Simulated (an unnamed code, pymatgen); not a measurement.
## An unknown phase: cell and symmetry from its lines

Radiation: X-rays of λ = 0.3542 Å. One phase. It contains Mo and Ti.

Calculated pattern (pymatgen): kinematic powder X-ray diffraction, neutral independent atoms without anomalous dispersion, Lorentz-polarisation factor of an unpolarised beam without monochromator, no thermal factor. Listed are lines of intensity 1 or more between 0° and 17°.

2θ in degrees (relative intensity): 4.389 (5.9), 5.799 (12), 7.593 (3.3), 8.500 (4.9), 8.774 (100), 8.785 (25), 10.746 (28), 11.613 (2.2), 11.622 (2.1), 12.219 (3.8), 12.236 (1.9), 13.717 (2.8), 13.897 (25), 15.220 (9.5), 15.240 (19), 16.312 (1.7)

Find the lattice, the cell and the symmetry.

The lines index on tetragonal axes, where 1/d² = (h² + k²)/a² + l²/c². Least squares over the listed lines gives 1/a² = 0.069893 and 1/c² = 0.011690 Å⁻².

```
2θ (°)  1/d² obs  hkl  1/d² calc
 4.389   0.04675  002    0.04676
 5.799   0.08158  101    0.08158
 7.593   0.13978  110    0.13979
 8.500   0.17511  103    0.17510
 8.774   0.18655  112    0.18655
 8.785   0.18702  004    0.18704
10.746   0.27956  200    0.27957
11.613   0.32633  202    0.32633
11.622   0.32684  114    0.32682
12.219   0.36115  211    0.36116
12.236   0.36215  105    0.36214
13.717   0.45467  213    0.45467
13.897   0.46663  204    0.46661
15.220   0.55915  220    0.55915
15.240   0.56062  116    0.56062
16.312   0.64171  215    0.64171
```

Cell: a = 3.783 Å, c = 9.249 Å; volume 132.3 Å³.

All indices obey h+k+l=2n, so the lattice is body-centred (I). The space group sets no further condition on zones or rows. Absences alone leave I4, I-4, I4/m, I422, I4mm, I-4m2, I-42m and I4/mmm; intensities must choose among them.

The lines alone don't give the cell's content. In the model, 2 formula units of Ti3Mo fill the cell, 16.5 Å³ a site, density 6.01 g/cm³.

The pattern was computed from this structure, Ti₃Mo, I4/mmm (no. 139):

```csv
site,atom,x,y,z
2a,Mo,0,0,0
2b,Ti,1/2,1/2,0
4d,Ti,1/2,0,1/4
```

The structure is made up (other elements in a known structure type) and was relaxed with DFT (PBE) in that symmetry; it need not be stable.

Run times and hardware (Ti3Mo), all on 4 threads of AMD EPYC 7R13 (Zen 3), shared host:

| program | run | level | atoms | k-mesh | cutoff | wall time |
| --- | --- | --- | --- | --- | --- | --- |
| pymatgen | X-ray powder pattern | – | – | – | – | 3.2 s |
| unnamed code | cell relaxation | PBE | 4 | 9×9×9 | 420 eV | 20 s |

[Logs are printed without paths, hosts, clocks, repeated set-up lines and the standing remarks that a program may print on its own settings, such as how far it seeks lower states.]

[A formula made up here can match a known compound.]
